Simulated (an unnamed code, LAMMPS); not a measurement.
# Site preference of N in place of O in glassy 63ZnO-37GeO2 (mol %) (102 atoms), part 3 of 3

At which site of glassy 63ZnO-37GeO2 (mol %) (102 atoms) does N in place of O cost least, and what about the site decides it?

unnamed code; Kohn-Sham DFT, PBE, PAW (set soft_2), plane waves.

The cell: 27 Zn, 16 Ge and 59 O. The quench rate of 50 K/ps is orders of magnitude faster than experiment. The network of bonds at the start is that of the classical potential that made the cell. The Brillouin zone is sampled at Γ only, in a cell whose shortest periodic width is 11 Å.

So far. Step 6 (N on a site of O, site O45): The relaxation converged after 9 steps, 0.1000 eV below its start, with a largest force component of 0.035 eV/Å.

## Step 7: N on a site of O, site O47

The site has 3 bonded neighbours (Zn2Ge) at 1.98 Å on average. 

The input, input.yaml:

```yaml
crystal:
  lattice:
    - [11.17787, 0.0, 0.0]
    - [0.0, 11.17787, 0.0]
    - [0.0, 0.0, 11.17787]
  atoms:
    [... atom lines 1 to 43 left out ...]
    - { symbol: O, position: [0.24419, 0.3289, 0.2958] }
    - { symbol: O, position: [0.12992, 0.02249, 0.25808] }
    - { symbol: O, position: [0.95467, 0.9032, 0.0193] }
    - { symbol: "N", position: [0.2238, 0.55234, 0.43254], spin: 0.6 }
    - { symbol: O, position: [0.87933, 0.64378, 0.02009] }
    - { symbol: O, position: [0.56779, 0.83841, 0.95041] }
    - { symbol: O, position: [0.34067, 0.97474, 0.86963] }
    [... atom lines 51 to 102 left out ...]
magnetization:
  spin_polarized: true
kpoints:
  mp_grid: { grid: [1, 1, 1] }
hamiltonian:
  xc: pbe
scf:
  occupations: { method: fermi_dirac, width: 0.025 }
  lower_state_search: "off"
output:
  forces: true
  eigenvalues: true
relax:
  f_tol: 0.05
  max_steps: 90
```

Launch:

```console
$ dft run input.yaml --threads 4 --pin off --max-ram 8192MiB --backend cpu --events-out ev --progress --plain --runs-dir out
```

Numbers of over 12 decimals in the logs are rounded to 6 here.

The log of the run:

```text
[...]
Crystal: 102 atoms, lattice volume = 1396.616 Å³
Basis set: ecut = 420 eV, 27201 PW (Γ), exchange–correlation on 150×150×150 points (8 copies of the dense FFT grid, shifted against one another)
Bands: 554, of which v1, the nominal top of the filled ones, is band 451 counted from 1 (450 counted from 0)
Symmetry: 1 space group operations
[...]
k-points: 1
[...]
Starting moments: Σ|m| = 2.4 μB on 4 of 102 sites
[...]
SCF iter   1: F=—  HF=-191654.553604 eV  |F-HF|=—  |Δ(HF+E_count)|=         —  Δρ=5.43e-2 (↑4.75e-2 ↓5.43e-2)  dr2=1.09e2  dr2_m=2.32e0  M=0.003 μB ∫|m|=0.232 μB  β_m=0.30  ethr=3.10e-3  ⟨swp⟩=6.0  Hψ=4207  notcnv=0  defer=70
[...]
SCF iter   3: F=—  HF=-191625.181903 eV  |F-HF|=—  |Δ(HF+E_count)|=    7.31e0  Δρ=1.50e-2 (↑1.32e-2 ↓1.50e-2)  dr2=6.22e0  dr2_m=5.50e-1  M=1.000 μB ∫|m|=1.045 μB  β_m=0.30  ethr=3.10e-3  ⟨swp⟩=3.0  Hψ=2004  notcnv=0  defer=192
[...]
SCF iter   7: F=—  HF=-191623.790534 eV  |F-HF|=—  |Δ(HF+E_count)|=   4.11e-2  Δρ=1.98e-3 (↑1.83e-3 ↓1.98e-3)  dr2=1.02e-2  dr2_m=4.27e-2  M=1.000 μB ∫|m|=1.092 μB  β_m=0.30  ethr=1.06e-5  ⟨swp⟩=2.0  Hψ=1672  notcnv=0  defer=192
[...]
SCF iter  13: F=-191623.824411 eV  HF=-191623.824410 eV  |F-HF|=3.10e-7  |Δ(HF+E_count)|=   3.94e-5  Δρ=1.61e-5 (↑1.28e-5 ↓1.61e-5)  dr2=1.09e-5  dr2_m=4.76e-7  M=1.000 μB ∫|m|=1.126 μB  ethr=6.94e-9  ⟨swp⟩=12.0  Hψ=5071  notcnv=0
SCF 1 converged in 13 iterations: F = -191623.824411 eV  dr2 = 1.09e-5
[...]
relax step   1: F+E_penalty+E_count = -191623.82441058 eV  Δ(F+E_penalty+E_count) = +0.000e0 eV  max|allowed force component| = 1.512e0 eV/Å  Δτ_max = 0.0000 Å  (13 SCF iters, dr2 threshold 6.25e-5 eV, accepted)
[... from here on, the SCF cycles and remarks between the steps are left out ...]
relax step   2: F+E_penalty+E_count = -191623.89514993 eV  Δ(F+E_penalty+E_count) = -7.074e-2 eV  max|allowed force component| = 6.814e-1 eV/Å  Δτ_max = 0.0326 Å  (7 SCF iters, dr2 threshold 1.00e-4 eV, accepted)
relax step   3: F+E_penalty+E_count = -191623.93704744 eV  Δ(F+E_penalty+E_count) = -4.190e-2 eV  max|allowed force component| = 9.347e-2 eV/Å  Δτ_max = 0.0403 Å  (8 SCF iters, dr2 threshold 2.90e-5 eV, accepted)
relax step   4: F+E_penalty+E_count = -191623.91001061 eV  Δ(F+E_penalty+E_count) = +2.704e-2 eV  max|allowed force component| = 4.306e-1 eV/Å  Δτ_max = 0.1125 Å  (12 SCF iters, rejected (line search))
relax step   5: F+E_penalty+E_count = -191623.94996506 eV  Δ(F+E_penalty+E_count) = -1.292e-2 eV  max|allowed force component| = 6.880e-2 eV/Å  Δτ_max = 0.0547 Å  (11 SCF iters, accepted)
relax step   6: F+E_penalty+E_count = -191623.95180855 eV  Δ(F+E_penalty+E_count) = -1.843e-3 eV  max|allowed force component| = 6.509e-2 eV/Å  Δτ_max = 0.0280 Å  (10 SCF iters, accepted)
relax step   7: F+E_penalty+E_count = -191623.95314068 eV  Δ(F+E_penalty+E_count) = -1.332e-3 eV  max|allowed force component| = 6.092e-2 eV/Å  Δτ_max = 0.0742 Å  (11 SCF iters, accepted)
relax step   8: F+E_penalty+E_count = -191623.95540244 eV  Δ(F+E_penalty+E_count) = -2.262e-3 eV  max|allowed force component| = 3.616e-2 eV/Å  Δτ_max = 0.0124 Å  (7 SCF iters, dr2 threshold 3.25e-6 eV, accepted)
relax step   9: F+E_penalty+E_count = -191623.95540264 eV  Δ(F+E_penalty+E_count) = -1.916e-7 eV  max|allowed force component| = 3.621e-2 eV/Å  Δτ_max = 0.0000 Å  (4 SCF iters, accepted)
SCF converged after 4 iterations
Magnetization: 0.9996 μB (450.9998 up, 450.0002 down)
Absolute magnetization: 1.1443 μB (∫|ρ↑−ρ↓|, with the PAW one-centre terms)
[...]
Per-site moments (μB) at R_I (Å): [(0.00645685, 0.785358), (7.917561862071618e-5, 0.775706), (0.00122067, 0.802480), (7.766466616736303e-6, 0.757601), (7.450461991471269e-5, 0.765148), [...]
Free energy (F): -191623.955403 eV
[...]
Internal energy: -191623.955170 eV  (E = F + TS)
E sigma→0 (E₀):  -191623.955287 eV
Entropy (-TS):   -0.000232 eV (-0.002 meV/atom)
Fermi energy:    5.617761 eV
[...]
Σ components = -191623.955403   (vs F -191623.955403, Δ=0.00e0)
--- Forces (eV/Å), atoms counted from 1 ---
  atom   1  Zn     0.00647738     0.00395520     0.00236643
  atom   2  Zn    -0.00209608     0.00442399    -0.00592526
  atom   3  Zn     0.00298159     0.00213107     0.01251836
  atom   4  Zn     0.00034292     0.00899206     0.00624453
[...]
atom 102  O      0.00041491     0.00866537     0.00135119
  max |Σ_I F_I| component: 4.99e-5 eV/Å
--- Band table (eV) ---
[...]
--- Relaxed structure (9 steps of the walk, 8 accepted, 0 SCFs on fresh bases) ---
  F+E_penalty+E_count = -191623.95540264 eV   max|allowed force component| = 3.621e-2 eV/Å
  atoms:
    - { symbol: Zn, position: [0.414902, 0.312254, 0.252011] }
    - { symbol: Zn, position: [0.511317, 0.798993, 0.327768] }
    - { symbol: Zn, position: [0.716260, 0.486061, 0.058896] }
    - { symbol: Zn, position: [0.811042, 0.075558, 0.488081] }
[...]
- { symbol: O, position: [0.754432, 0.654924, 0.646099] }
```

It took 6.5 min on 4 threads of Intel Xeon Platinum 8488C (Sapphire Rapids), shared host; peak memory 4 GiB; 25 min of CPU time.

The relaxation converged after 9 steps, 0.131 eV below its start, with a largest force component of 0.036 eV/Å.

Local excerpt of 11 atoms (numbers count through the whole input) about the N atom, after relaxation; x, y, z are measured from there.

| atom | x | y | z | distance (Å) | bonds | moment (μB) |
| --- | --- | --- | --- | --- | --- | --- |
| N47 | 0.00 | 0.00 | 0.00 | 0.00 | 3 | 0.41 |
| Ge42 | 0.64 | 1.66 | 0.50 | 1.85 | 4 | 0.00 |
| Zn12 | 0.41 | -1.83 | 0.44 | 1.93 | 4 | 0.02 |
| Zn8 | 0.36 | -0.49 | -2.08 | 2.17 | 5 | 0.07 |
| Zn21 | -1.98 | 1.23 | -1.08 | 2.56 | 4 | 0.01 |
| O63 | -0.49 | 2.62 | -0.60 | 2.74 | 4 | 0.01 |
| O88 | -1.56 | -0.29 | -2.29 | 2.78 | 4 | 0.05 |
| O101 | 0.20 | 1.90 | 2.22 | 2.93 | 3 | 0.03 |
| O44 | 0.37 | -2.49 | -1.51 | 2.94 | 4 | 0.03 |
| Zn10 | -2.51 | -1.35 | -0.73 | 2.95 | 4 | 0.00 |
| O98 | 2.33 | -0.65 | -1.74 | 2.98 | 3 | 0.10 |

The column of bonds counts only the pairs O-Zn within 2.50 Å, O-Ge within 2.27 Å, Zn-N within 2.26 Å, Ge-N within 2.23 Å; other neighbours, such as metal atoms beside each other in a compound, aren't counted, and periodic images can show an atom twice.

The largest move is 0.15 Å, by N47.

## Step 8: N on a site of O, site O58

The site has 3 bonded neighbours (ZnGe2) at 1.92 Å on average. 

Input and log are left out; they have the form of those shown for this kind of step.

Run time: 8.5 min. Hardware: 4 threads of Intel Xeon Platinum 8488C (Sapphire Rapids), shared host; peak memory 4 GiB.

The relaxation converged after 14 steps, 0.388 eV below its start, with a largest force component of 0.039 eV/Å.

## Step 9: N on a site of O, site O96

The site has 3 bonded neighbours (Zn2Ge) at 1.94 Å on average. 

Input and log are left out; they have the form of those shown for this kind of step.

Wall time 4.6 min (4 threads of Intel Xeon Platinum 8488C (Sapphire Rapids), shared host); peak memory 4 GiB; 18 min of CPU time.

The relaxation converged after 8 steps, 0.133 eV below its start, with a largest force component of 0.012 eV/Å.

A closer look about the N atom, after relaxation: 15 atoms, nearest first, numbered in the order of the input, with positions taken from that point.

| atom | x | y | z | distance (Å) | bonds | moment (μB) |
| --- | --- | --- | --- | --- | --- | --- |
| N96 | 0.00 | 0.00 | 0.00 | 0.00 | 3 | 0.54 |
| Ge34 | -1.06 | -0.15 | 1.50 | 1.84 | 4 | 0.00 |
| Zn14 | 0.40 | -1.75 | -0.75 | 1.95 | 4 | 0.02 |
| Zn22 | 0.93 | 1.40 | -1.08 | 2.00 | 4 | 0.02 |
| O87 | -1.58 | 1.42 | 2.12 | 3.00 | 3 | 0.00 |
| O61 | -0.28 | -1.14 | 2.77 | 3.01 | 2 | 0.02 |
| O65 | 1.69 | -2.41 | 0.70 | 3.02 | 3 | 0.01 |
| Zn18 | -0.38 | 2.78 | 1.28 | 3.09 | 5 | 0.00 |
| O98 | -2.21 | 0.38 | -2.14 | 3.10 | 3 | 0.05 |
| O94 | -2.60 | -1.12 | 1.34 | 3.13 | 4 | 0.00 |
| O86 | 0.34 | 1.18 | -2.91 | 3.15 | 3 | 0.01 |
| O75 | -1.28 | -2.71 | -1.08 | 3.19 | 4 | 0.02 |
| O82 | 2.90 | 1.32 | -0.70 | 3.27 | 4 | 0.01 |
| O102 | 1.40 | 2.21 | 2.05 | 3.32 | 4 | 0.02 |
| O76 | 0.37 | 3.29 | -0.55 | 3.36 | 4 | 0.00 |

The column of bonds counts only the pairs O-Zn within 2.50 Å, O-Ge within 2.27 Å, Zn-N within 2.43 Å, Ge-N within 2.23 Å; other neighbours, such as metal atoms beside each other in a compound, aren't counted, and periodic images can show an atom twice.

The largest move is 0.11 Å, by O86.

## Step 10: N on a site of O, site O50

The site has 2 bonded neighbours (Ge2) at 1.76 Å on average. 

input.yaml, the sections that differ from step 7:

```yaml
crystal:
  lattice:
    - [11.17787, 0.0, 0.0]
    - [0.0, 11.17787, 0.0]
    - [0.0, 0.0, 11.17787]
  atoms:
    [... atom lines 1 to 46 left out ...]
    - { symbol: O, position: [0.2238, 0.55234, 0.43254] }
    - { symbol: O, position: [0.87933, 0.64378, 0.02009] }
    - { symbol: O, position: [0.56779, 0.83841, 0.95041] }
    - { symbol: "N", position: [0.34067, 0.97474, 0.86963], spin: 0.6 }
    - { symbol: O, position: [0.15609, 0.1274, 0.97817] }
    - { symbol: O, position: [0.12933, 0.65417, 0.92952] }
    - { symbol: O, position: [0.53784, 0.94811, 0.23329] }
    [... atom lines 54 to 102 left out ...]
# magnetization, kpoints, hamiltonian, scf, output, relax: as in step 7
```

The log of the run:

```text
[...]
Crystal: 102 atoms, lattice volume = 1396.616 Å³
Basis set: ecut = 420 eV, 27201 PW (Γ), exchange–correlation on 150×150×150 points (8 copies of the dense FFT grid, shifted against one another)
Bands: 554, of which v1, the nominal top of the filled ones, is band 451 counted from 1 (450 counted from 0)
Symmetry: 1 space group operations
[...]
k-points: 1
[...]
Starting moments: Σ|m| = 1.8 μB on 3 of 102 sites
[...]
SCF iter   1: F=—  HF=-191657.118586 eV  |F-HF|=—  |Δ(HF+E_count)|=         —  Δρ=5.28e-2 (↑4.89e-2 ↓5.28e-2)  dr2=1.13e2  dr2_m=1.64e0  M=0.084 μB ∫|m|=0.242 μB  β_m=0.30  ethr=3.10e-3  ⟨swp⟩=6.0  Hψ=4222  notcnv=0  defer=56
[...]
SCF iter   4: F=—  HF=-191624.814732 eV  |F-HF|=—  |Δ(HF+E_count)|=    2.84e0  Δρ=1.18e-2 (↑8.42e-3 ↓1.18e-2)  dr2=6.28e0  dr2_m=3.88e-1  M=1.000 μB ∫|m|=1.037 μB  β_m=0.30  ethr=2.25e-3  ⟨swp⟩=2.0  Hψ=1284  notcnv=0  defer=192
[...]
SCF iter  11: F=—  HF=-191623.861093 eV  |F-HF|=—  |Δ(HF+E_count)|=   1.42e-2  Δρ=1.63e-3 (↑1.03e-3 ↓1.63e-3)  dr2=2.37e-2  dr2_m=2.03e-2  M=0.953 μB ∫|m|=1.021 μB  β_m=0.30  ethr=4.41e-6  ⟨swp⟩=2.0  Hψ=1542  notcnv=0  defer=192
[...]
SCF iter  13: F=—  HF=-191623.877914 eV  |F-HF|=—  |Δ(HF+E_count)|=   9.30e-3  Δρ=1.91e-3 (↑5.58e-4 ↓1.91e-3)  dr2=7.84e-2  dr2_m=1.62e-2  M=0.981 μB ∫|m|=1.064 μB  β_m=0.20  ethr=6.67e-7  ⟨swp⟩=2.0  Hψ=1552  notcnv=0  defer=192  recentre
[...]
SCF iter  18: F=—  HF=-191623.880448 eV  |F-HF|=—  |Δ(HF+E_count)|=   3.06e-6  Δρ=6.74e-5 (↑2.23e-5 ↓6.74e-5)  dr2=1.30e-4  dr2_m=1.18e-5  M=0.969 μB ∫|m|=1.068 μB  β_m=0.71  ethr=1.26e-7  ⟨swp⟩=2.0  Hψ=1543  notcnv=0  defer=192
SCF iter  19: F=-191623.880443 eV  HF=-191623.880443 eV  |F-HF|=4.58e-7  |Δ(HF+E_count)|=   4.72e-6  Δρ=9.83e-6 (↑5.07e-6 ↓9.83e-6)  dr2=2.95e-6  dr2_m=3.15e-7  M=0.970 μB ∫|m|=1.069 μB  ethr=6.94e-9  ⟨swp⟩=10.5  Hψ=4838  notcnv=0
SCF 1 converged in 19 iterations: F = -191623.880443 eV  dr2 = 2.95e-6
[...]
relax step   1: F+E_penalty+E_count = -191623.88044259 eV  Δ(F+E_penalty+E_count) = +0.000e0 eV  max|allowed force component| = 4.143e-1 eV/Å  Δτ_max = 0.0000 Å  (19 SCF iters, dr2 threshold 6.25e-5 eV, accepted)
[... from here on, the SCF cycles and remarks between the steps are left out ...]
relax step   2: F+E_penalty+E_count = -191623.95039717 eV  Δ(F+E_penalty+E_count) = -6.995e-2 eV  max|allowed force component| = 2.226e-1 eV/Å  Δτ_max = 0.0494 Å  (9 SCF iters, dr2 threshold 1.07e-5 eV, accepted)
relax step   3: F+E_penalty+E_count = -191623.98640856 eV  Δ(F+E_penalty+E_count) = -3.601e-2 eV  max|allowed force component| = 8.162e-2 eV/Å  Δτ_max = 0.0666 Å  (11 SCF iters, dr2 threshold 3.10e-6 eV, accepted)
relax step   4: F+E_penalty+E_count = -191623.99131510 eV  Δ(F+E_penalty+E_count) = -4.907e-3 eV  max|allowed force component| = 7.300e-2 eV/Å  Δτ_max = 0.0247 Å  (13 SCF iters, accepted)
relax step   5: F+E_penalty+E_count = -191623.99789249 eV  Δ(F+E_penalty+E_count) = -6.577e-3 eV  max|allowed force component| = 1.104e-1 eV/Å  Δτ_max = 0.0605 Å  (11 SCF iters, accepted)
relax step   6: F+E_penalty+E_count = -191624.00608154 eV  Δ(F+E_penalty+E_count) = -8.189e-3 eV  max|allowed force component| = 2.237e-1 eV/Å  Δτ_max = 0.1352 Å  (9 SCF iters, dr2 threshold 9.74e-6 eV, accepted)
relax step   7: F+E_penalty+E_count = -191624.02692935 eV  Δ(F+E_penalty+E_count) = -2.085e-2 eV  max|allowed force component| = 2.333e-1 eV/Å  Δτ_max = 0.1279 Å  (6 SCF iters, dr2 threshold 5.00e-5 eV, accepted)
relax step   8: F+E_penalty+E_count = -191624.07653145 eV  Δ(F+E_penalty+E_count) = -4.960e-2 eV  max|allowed force component| = 1.792e-1 eV/Å  Δτ_max = 0.1950 Å  (7 SCF iters, dr2 threshold 5.44e-5 eV, accepted)
relax step   9: F+E_penalty+E_count = -191624.07713016 eV  Δ(F+E_penalty+E_count) = -5.987e-4 eV  max|allowed force component| = 2.565e-1 eV/Å  Δτ_max = 0.1956 Å  (8 SCF iters, dr2 threshold 1.90e-5 eV, accepted)
relax step  10: F+E_penalty+E_count = -191624.09350708 eV  Δ(F+E_penalty+E_count) = -1.638e-2 eV  max|allowed force component| = 1.464e-1 eV/Å  Δτ_max = 0.0887 Å  (7 SCF iters, dr2 threshold 3.88e-5 eV, accepted)
relax step  11: F+E_penalty+E_count = -191624.07517199 eV  Δ(F+E_penalty+E_count) = +1.834e-2 eV  max|allowed force component| = 3.178e-1 eV/Å  Δτ_max = 0.1466 Å  (9 SCF iters, dr2 threshold 6.99e-6 eV, rejected (line search))
relax step  12: F+E_penalty+E_count = -191624.09804427 eV  Δ(F+E_penalty+E_count) = -4.537e-3 eV  max|allowed force component| = 4.205e-2 eV/Å  Δτ_max = 0.0334 Å  (11 SCF iters, accepted)
SCF converged after 11 iterations
Magnetization: 0.9984 μB (450.9992 up, 450.0008 down)
Absolute magnetization: 1.1162 μB (∫|ρ↑−ρ↓|, with the PAW one-centre terms)
[...]
Per-site moments (μB) at R_I (Å): [(0.0028993, 0.786828), (6.730392714433218e-5, 0.775554), (1.719576641794761e-6, 0.798910), (0.000218179, 0.758261), (0.000226917, 0.766235), [...]
Free energy (F): -191624.098044 eV
[...]
Internal energy: -191624.096542 eV  (E = F + TS)
E sigma→0 (E₀):  -191624.097293 eV
Entropy (-TS):   -0.001502 eV (-0.015 meV/atom)
Fermi energy:    5.609310 eV
[...]
Σ components = -191624.098044   (vs F -191624.098044, Δ=0.00e0)
--- Forces (eV/Å), atoms counted from 1 ---
  atom   1  Zn    -0.00315669    -0.00849850    -0.00741238
  atom   2  Zn     0.00238492    -0.00600854    -0.00490751
  atom   3  Zn    -0.00736610     0.01080556     0.01774461
  atom   4  Zn     0.00454506    -0.01356757    -0.01785601
[...]
atom 102  O     -0.00237974     0.01317097    -0.00552374
  max |Σ_I F_I| component: 2.44e-5 eV/Å
--- Band table (eV) ---
[...]
--- Relaxed structure (12 steps of the walk, 11 accepted, 0 SCFs on fresh bases) ---
  F+E_penalty+E_count = -191624.09804427 eV   max|allowed force component| = 4.205e-2 eV/Å
  atoms:
    - { symbol: Zn, position: [0.416417, 0.313653, 0.253920] }
    - { symbol: Zn, position: [0.508492, 0.799248, 0.326887] }
    - { symbol: Zn, position: [0.717983, 0.487426, 0.057577] }
    - { symbol: Zn, position: [0.810920, 0.076964, 0.489777] }
[...]
- { symbol: O, position: [0.753178, 0.654250, 0.645101] }
```

The job ended after 8.2 min (4 threads; peak memory 4 GiB; 32 min of CPU time).

The relaxation converged after 12 steps, 0.218 eV below its start, with a largest force component of 0.042 eV/Å.

The surroundings of the N atom, after relaxation, nearest first, numbered as they follow in the input and with coordinates relative to it.

| atom | x | y | z | distance (Å) | bonds | moment (μB) |
| --- | --- | --- | --- | --- | --- | --- |
| N50 | 0.00 | 0.00 | 0.00 | 0.00 | 2 | 0.55 |
| Ge31 | -1.04 | 1.45 | -0.38 | 1.83 | 4 | 0.00 |
| Ge37 | 0.94 | -1.43 | -0.67 | 1.84 | 4 | 0.00 |
| O79 | 2.40 | 0.76 | -1.22 | 2.80 | 2 | 0.04 |
| O59 | -1.51 | -1.65 | 1.70 | 2.81 | 2 | 0.05 |
| O55 | -0.13 | -2.89 | -0.53 | 2.94 | 3 | 0.01 |
| O49 | 2.32 | -1.81 | 0.37 | 2.96 | 2 | 0.00 |
| O77 | -0.06 | 2.96 | -0.39 | 2.99 | 3 | 0.02 |
| O51 | -2.47 | 1.58 | 0.67 | 3.00 | 3 | 0.01 |
| O81 | 1.65 | -1.62 | -2.32 | 3.28 | 3 | 0.00 |
| O62 | -1.75 | 1.99 | -2.03 | 3.34 | 3 | 0.00 |

The column of bonds counts only the pairs O-Zn within 2.50 Å, O-Ge within 2.27 Å, Ge-N within 2.23 Å; other neighbours, such as metal atoms beside each other in a compound, aren't counted, and periodic images can show an atom twice.

The largest move is 0.64 Å, by N50.

## Step 11: The sites compared

All these cells hold the same atoms, so their energies can be compared with no chemical potential.

| site | neighbours | mean distance (Å) | atoms within 6 Å | energy over the best site (eV) | before relaxation (eV) | gain on relaxing (eV) | moment (μB) |
| --- | --- | --- | --- | --- | --- | --- | --- |
| O58 | ZnGe2 | 1.92 | 68 | 0.00 | 0.14 | 0.39 | 1.0 |
| O45 | Zn4 | 2.07 | 68 | 0.15 | 0.00 | 0.10 | 1.0 |
| O96 | Zn2Ge | 1.94 | 67 | 0.16 | 0.05 | 0.13 | 1.0 |
| O49 | Ge2 | 1.76 | 60 | 0.28 | 0.19 | 0.16 | 1.0 |
| O50 | Ge2 | 1.76 | 61 | 0.28 | 0.25 | 0.22 | 1.0 |
| O47 | Zn2Ge | 1.98 | 67 | 0.42 | 0.31 | 0.13 | 1.0 |

Neighbours are those of the relaxed host within 2.50 Å (O-Zn), 2.27 Å (O-Ge); other pairs aren't counted.

## Step 12: Outcome

The cheapest site is O58 (3 neighbours, ZnGe2); the dearest, O47 (3 neighbours, Zn2Ge), costs 0.42 eV more. By coordination the energies over the best site are 0.28 eV with 2 neighbours, 0.00 to 0.42 eV with 3 neighbours and 0.15 eV with 4 neighbours. Relaxation changes the order: the best site before relaxing was O45.

**Limits.** Defects are neutral and interact with their images. The reference ran with gaussian smearing of 0.025 eV, but 6 of the 6 defect cells with fermi-dirac smearing of 0.025 eV, spin polarised. In a disordered cell the relaxation can also rearrange atoms far from the site. In the spin-polarised runs the search for a state of lower energy was switched off. Only 6 of the 59 O sites were tried; unless symmetry makes the others alike to these, a cheaper one may exist. A local or semilocal functional tends to spread out the unpaired spin of such defects.

The DFT runs together took 45 min of wall time.

[Logs are printed without paths, hosts, clocks, repeated set-up lines and the standing remarks that a program may print on its own settings, such as how far it seeks lower states.]

[Hosts, paths, dates, database ids (printed as entryN), source tags and the programs' standing remarks are cut or masked in the printed files.]
